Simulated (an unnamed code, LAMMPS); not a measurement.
# Free surface of aqueous Mg2+ and triflate, 2.6 mol of salt per kg of water, from a frame at 280 K (80 atoms): geometry optimisation, part 3 of 4

Wanted: the relaxed structure of free surface of aqueous Mg2+ and triflate, 2.6 mol of salt per kg of water, from a frame at 280 K (80 atoms) and its electronic structure.

unnamed code; Kohn-Sham DFT, r2SCAN+D4, PAW (set soft_2), plane waves.

The cell: 27 O, 2 S, 2 C, 6 F, 42 H and 1 Mg. The network of contacts between molecules at the start is that of the classical potential that made the cell. The Brillouin zone is sampled at Γ only, in a cell whose shortest periodic width is 10 Å.

So far. Step 4 (Relaxation): The relaxation changed the energy by -55.8 meV/atom, and atoms moved by 0.69 Å r.m.s., 1.5 Å at most.

## 6. Single point at the relaxed geometry

The electronic structure is read at the final geometry, in a run of its own.

Contents of input.yaml:

```yaml
crystal:
  lattice:
    - [9.57386, 0.0, 0.0]
    - [0.0, 9.57386, 0.0]
    - [0.0, 0.0, 21.24624]
  atoms:
    - { symbol: O, position: [0.77254, 0.47253, 0.58167] }
    - { symbol: S, position: [0.90522, 0.40777, 0.59507] }
    - { symbol: O, position: [0.99341, 0.48244, 0.63954] }
    - { symbol: O, position: [0.98072, 0.35682, 0.53946] }
    - { symbol: C, position: [0.86404, 0.2423, 0.63676] }
    - { symbol: F, position: [0.97791, 0.19609, 0.66699] }
    - { symbol: F, position: [0.82756, 0.14393, 0.59486] }
    - { symbol: F, position: [0.7618, 0.25841, 0.67802] }
    - { symbol: O, position: [0.60789, 0.45598, 0.38153] }
    - { symbol: S, position: [0.45955, 0.45454, 0.36643] }
    - { symbol: O, position: [0.37605, 0.53565, 0.41004] }
    - { symbol: O, position: [0.40243, 0.31802, 0.35158] }
    - { symbol: C, position: [0.44967, 0.55188, 0.29147] }
    - { symbol: F, position: [0.52343, 0.4863, 0.24727] }
    - { symbol: F, position: [0.50121, 0.67995, 0.29904] }
    - { symbol: F, position: [0.3172, 0.56089, 0.27259] }
    - { symbol: O, position: [0.02557, 0.77494, 0.60906] }
    - { symbol: H, position: [0.92668, 0.8022, 0.61137] }
    - { symbol: H, position: [0.02679, 0.67652, 0.61996] }
    - { symbol: O, position: [0.98153, 0.7612, 0.32034] }
    - { symbol: H, position: [0.91645, 0.78278, 0.35522] }
    - { symbol: H, position: [0.93133, 0.77645, 0.28188] }
    - { symbol: O, position: [0.2432, 0.80435, 0.37016] }
    - { symbol: H, position: [0.16095, 0.81569, 0.34376] }
    - { symbol: H, position: [0.29849, 0.89009, 0.37001] }
    - { symbol: O, position: [0.37287, 0.04527, 0.52032] }
    - { symbol: H, position: [0.43978, 0.12237, 0.53175] }
    - { symbol: H, position: [0.2809, 0.08703, 0.51246] }
    - { symbol: O, position: [0.55154, 0.23642, 0.54879] }
    - { symbol: H, position: [0.51691, 0.32592, 0.56467] }
    - { symbol: H, position: [0.62366, 0.25715, 0.51779] }
    - { symbol: O, position: [0.20412, 0.54862, 0.523] }
    - { symbol: H, position: [0.28516, 0.51812, 0.54837] }
    - { symbol: H, position: [0.13467, 0.47521, 0.52463] }
    - { symbol: O, position: [0.65344, 0.63962, 0.48308] }
    - { symbol: H, position: [0.63685, 0.56908, 0.45094] }
    - { symbol: H, position: [0.69233, 0.59042, 0.51903] }
    - { symbol: O, position: [0.71345, 0.03177, 0.38856] }
    - { symbol: H, position: [0.61189, 0.02593, 0.38698] }
    - { symbol: H, position: [0.7354, 0.11655, 0.41189] }
    - { symbol: O, position: [0.24842, 0.37157, 0.68701] }
    - { symbol: H, position: [0.15591, 0.40293, 0.67465] }
    - { symbol: H, position: [0.23958, 0.27309, 0.69467] }
    - { symbol: O, position: [0.84515, 0.81298, 0.4264] }
    - { symbol: H, position: [0.7909, 0.89959, 0.41609] }
    - { symbol: H, position: [0.77976, 0.74923, 0.44726] }
    - { symbol: O, position: [0.39501, 0.76714, 0.49108] }
    - { symbol: H, position: [0.48914, 0.72709, 0.49086] }
    - { symbol: H, position: [0.40039, 0.86477, 0.50369] }
    - { symbol: O, position: [0.08426, 0.82131, 0.4876] }
    - { symbol: H, position: [0.06376, 0.79604, 0.53193] }
    - { symbol: H, position: [0.99206, 0.81708, 0.46566] }
    - { symbol: O, position: [0.75021, 0.8449, 0.5976] }
    - { symbol: H, position: [0.72613, 0.9423, 0.59674] }
    - { symbol: H, position: [0.66739, 0.79756, 0.61399] }
    - { symbol: O, position: [0.10904, 0.11061, 0.48735] }
    - { symbol: H, position: [0.04664, 0.16025, 0.51521] }
    - { symbol: H, position: [0.08521, 0.01088, 0.48796] }
    - { symbol: O, position: [0.41768, 0.46801, 0.59538] }
    - { symbol: H, position: [0.46042, 0.55397, 0.61125] }
    - { symbol: H, position: [0.36467, 0.4294, 0.63107] }
    - { symbol: O, position: [0.29452, 0.89874, 0.633] }
    - { symbol: H, position: [0.20101, 0.86103, 0.62718] }
    - { symbol: H, position: [0.31533, 0.95276, 0.59532] }
    - { symbol: O, position: [0.06969, 0.56521, 0.40492] }
    - { symbol: H, position: [0.0313, 0.6031, 0.36621] }
    - { symbol: H, position: [0.08164, 0.46318, 0.39868] }
    - { symbol: O, position: [0.50686, 0.72156, 0.64452] }
    - { symbol: H, position: [0.51939, 0.70996, 0.68912] }
    - { symbol: H, position: [0.42423, 0.78441, 0.64011] }
    - { symbol: O, position: [0.11224, 0.29579, 0.38376] }
    - { symbol: H, position: [0.10727, 0.22565, 0.41679] }
    - { symbol: H, position: [0.20853, 0.29533, 0.36974] }
    - { symbol: O, position: [0.41857, 0.03241, 0.38947] }
    - { symbol: H, position: [0.40474, 0.04164, 0.43492] }
    - { symbol: H, position: [0.40964, 0.12645, 0.37288] }
    - { symbol: O, position: [0.75688, 0.2752, 0.45643] }
    - { symbol: H, position: [0.72138, 0.34175, 0.42581] }
    - { symbol: H, position: [0.84266, 0.31347, 0.47341] }
    - { symbol: Mg, position: [0.22765, 0.67623, 0.44733] }
kpoints:
  mp_grid: { grid: [1, 1, 1] }
hamiltonian:
  xc: r2scan
  dispersion: d4
scf:
  occupations: { method: fixed }
output:
  forces: true
  populations: true
  dos:
    method: { smearing: { sigma: 0.1 } }
    de: 0.1
    projected: { site_lists: { C: [C], F: [F], H: [H], Mg: [Mg], O: [O] } }
  eigenvalues: true
  write_density: true
  write_potential: true
  volumetric_format: npy
```

Started as:

```bash
$ dft run input.yaml --threads 4 --pin off --max-ram 8192MiB --backend cpu --events-out ev --progress --plain --runs-dir out
```

Output:

```text
[...]
Crystal: 80 atoms, lattice volume = 1947.405 Å³
Basis set: ecut = 500 eV, 49361 PW (Γ), exchange–correlation on 288×288×640 points (64 copies of the dense FFT grid, shifted against one another)
Bands: 218, of which v1, the nominal top of the filled ones, is band 138 counted from 1 (137 counted from 0)
Symmetry: 1 space group operations
[...]
k-points: 1
[...]
SCF iter   1: F=—  HF=-25129.776885 eV  |F-HF|=—  |Δ(HF+E_count)|=         —  Δρ=5.52e-3  dr2=6.38e-1  dr2_τ=4.76e0  ethr=1.77e-3  ⟨swp⟩=5.0  Hψ=837  notcnv=0  defer=77
[...]
SCF iter   9: F=-25128.848819 eV  HF=-25128.848819 eV  |F-HF|=4.80e-8  |Δ(HF+E_count)|=   6.45e-7  Δρ=1.42e-6  dr2=2.44e-8  dr2_τ=5.27e-9  ethr=3.62e-11  ⟨swp⟩=30.0  Hψ=2629  notcnv=0
SCF 1 converged in 9 iterations: F = -25128.848819 eV  dr2 = 2.44e-8
[...]
WARN: The output density's exchange-correlation potential varies sharply where the density is thin. Do not read a vacuum level from v_tot or v_xc, or from such a field of the output density. On a cell that repeats whose density bears no net charge and no dipole along the vacuum's axis use v_es (v_loc + v_h of the components); [...]
SCF converged after 9 iterations
Free energy (F): -25128.848819 eV
[...]
Internal energy: -25128.848819 eV  (E = F + TS)
E sigma→0 (E₀):  -25128.848819 eV
Fermi energy:    -5.282821 eV
[...]
--- Forces (eV/Å), atoms counted from 1 ---
  atom   1  O     -0.00241719     0.00447956     0.00257894
  atom   2  S     -0.00094364     0.00340593    -0.01037645
  atom   3  O      0.00100560     0.00322215     0.00096085
  atom   4  O      0.00513910    -0.00199353    -0.00232220
  atom   5  C     -0.01255257    -0.01910082     0.01272229
  atom   6  F      0.00666947     0.00156678     0.00206780
  atom   7  F      0.00130515     0.00401331    -0.00414663
  atom   8  F      0.00224223     0.00435642    -0.00553034
  atom   9  O     -0.00521029     0.00943398     0.00753208
  atom  10  S     -0.00234123    -0.01828752    -0.02635650
  atom  11  O      0.00184653     0.00573828     0.00920828
  atom  12  O      0.00535298     0.00343063     0.00091998
  atom  13  C     -0.01562352    -0.01194527    -0.01329621
  atom  14  F     -0.00140186    -0.00364824     0.00526231
[...]
atom  79  H     -0.00049433    -0.00040373     0.00255502
  atom  80  Mg     0.00408365     0.00486634    -0.00215189
  max |Σ_I F_I| component: 2.52e-5 eV/Å
--- Band table (eV) ---
[...]
--- Löwdin populations: 80 sites ---
  site symbol       q [e]
     0      O      6.7628
     1      S      3.6545
     2      O      6.7675
[...]
79     Mg      8.3586
  spilling = 0.012488 (of n_electrons = 276.000000)
```

Wall time 26 s (4 threads of AMD EPYC 9R45, shared host); peak memory 4.6 GiB; 94 s of CPU time.

The program notes that the exchange-correlation potential is rough where the density is thin.

Numbers from this run:

- free energy: -25128.8488 eV
- free energy per atom: -314.1106 eV/atom
- SCF cycles: 9
- r.m.s. force component: 0.00497 eV/Å
- longest force: 0.03216 eV/Å
- Fermi energy: -5.283 eV
- gap (highest filled to lowest empty level): 6.264 eV
- spilling of the projection: 0.01249

Löwdin charges by element and coordination (they lack the spilled electrons, 0.043 e an atom on average):

```
element  coordination  atoms  mean charge (e)  spread   least    most
      C           all      2            0.722  0.0086   0.714   0.731
      F           all      6           -0.227  0.0082  -0.238  -0.211
      H           all     42            0.405  0.0109   0.388   0.437
     Mg           all      1             1.64       0    1.64    1.64
      O           all     27           -0.740  0.0443  -0.842  -0.680
      O             1      5           -0.772  0.0089  -0.789  -0.763
      O             2     17           -0.714  0.0343  -0.842  -0.680
      O             3      5           -0.796   0.011  -0.809  -0.776
      S           all      2             2.36   0.011    2.35    2.37
```

States in the cell by windows of 1 eV, zero at the Fermi level; the larger projections on atomic orbitals stand beside the total:

```
from (eV)  to (eV)  total   O p   F p  H s
      -18      -13    0.0   0.0   0.0  0.0
      -13      -12    2.5   0.1   0.8  0.0
      -12      -11    1.5   0.0   0.5  0.0
      -11      -10    0.0   0.0   0.0  0.0
      -10       -9    4.0   0.4   1.5  0.0
       -9       -8    7.7   0.1   5.5  0.0
       -8       -7    7.0   3.5   0.8  1.0
       -7       -6   33.0  22.8   0.2  8.7
       -6       -5   15.3   9.0   2.2  2.1
       -5       -4   16.9   3.9  11.1  0.3
       -4       -3   23.6  13.1   7.1  1.4
       -3       -2   24.6  20.4   1.2  0.9
       -2       -1   19.2  17.4   0.4  0.2
       -1        0   44.4  42.3   0.7  0.1
        0        1    2.3   2.2   0.0  0.0
        1        5    0.0   0.0   0.0  0.0
```

With fixed occupations the program's Fermi level is the highest filled level; weight inside the gap is the broadening of levels at its edges.

Between -26 and -18 eV lie 62 more states.

The stored curve holds about 264 of the 276 electrons; the rest, give or take the few that broadening carries across the Fermi level, lie in deeper levels below its range.

Not all projections were asked for or kept, so they needn't add up to the total.

The levels nearest the highest filled one (over half full), pooled over k-points and spins:

```
level less the highest filled one (eV)  occupation
                                -0.243           2
                                -0.165           2
                                -0.141           2
                                -0.044           2
                               -0.0212           2
                                     0           2
                                  6.26           0
                                  6.97           0
                                  7.44           0
                                  7.75           0
                                  7.96           0
                                  8.06           0
```

Planar average of the electrostatic potential energy along the normal, with the Fermi level as zero, after a running mean with a triangular window 4 Å wide at its base:

```
height (Å)  potential energy (eV)
       0.0                   7.62
       0.7                   7.63
       1.2                   7.64
       1.9                   7.66
       2.4                   7.66
       3.1                   7.66
       3.6                   7.58
       4.2                   7.32
       4.8                   6.94
       5.4                   6.37
       6.0                   5.80
       6.6                   4.94
       7.3                   3.97
       7.8                   3.25
       8.5                   2.79
       9.0                   2.76
       9.7                   2.92
      10.2                   3.10
      10.9                   3.19
      11.4                   3.13
      12.1                   2.93
      12.6                   2.73
      13.3                   2.92
      13.8                   3.55
      14.5                   4.77
      15.1                   6.07
      15.7                   6.82
      16.3                   7.32
      16.9                   7.50
      17.5                   7.55
      18.1                   7.56
      18.7                   7.57
      19.3                   7.58
      19.9                   7.60
      20.4                   7.61
      21.1                   7.62
```

Electrostatic potential energy in the ca plane at fractional y = 0.468, with atoms of O and S and F and H within 0.2 Å of it. With pseudopotentials it is smooth inside the atoms' cores, unlike the true potential.

Ten even steps from '0' (-39 eV) to '9' (3 eV), each cell a mean:
```
99999999999999999986420029999999999999999999
99999999999999999872012479999999999999999999
99999999999999999872015899999999999999999999
99999999999999999973147899999999999999999999
99999999999999999940048999999999999999999999
99999999999999999930039999999999999999999999
99999999999999999972379999999999999999999999
99999997689999999999999999999999999999999999
99999970028999999999999999999999999999999999
68999950018999999999999999999999999999999999
01788751058999999999999999999999999999999999
00677400158999999999999999999999999999999999
24666200037999999995237999999999999999999999
88767300037999999981004899999999999999999999
98888632345899999993003799999999999999999999
99888887767999999998666799999999999999999999
99999999999999999779999999999999999999999999
99999999999999998889999999999999999999999999
99999999999999987889999999999999999999999999
99999999999999975689999988999999999999999999
99999999878999950389999988999999999999999999
99999998306999985799999999999999999999999999
99999998537999999999985369999999999999999999
99999999989999999998850018999999999999999999
```
Columns run along c (16.0 Å, from fractional 0.25 to 1.00 of the cell; values clipped at the 3rd and 97th percentile), rows up along a (9.6 Å). Atoms in or near the plane, at fractional coordinates: O at (0.58, 0.77), O at (0.64, 0.99), O at (0.38, 0.61), S at (0.37, 0.46), F at (0.25, 0.52), H at (0.52, 0.13), O at (0.60, 0.42), H at (0.40, 0.08).

(Part 3 of 4 ends here.)

[Logs are printed without paths, hosts, clocks, repeated set-up lines and the standing remarks that a program may print on its own settings, such as how far it seeks lower states.]

[Hosts, paths, dates, database ids (printed as entryN), source tags and the programs' standing remarks are cut or masked in the printed files.]
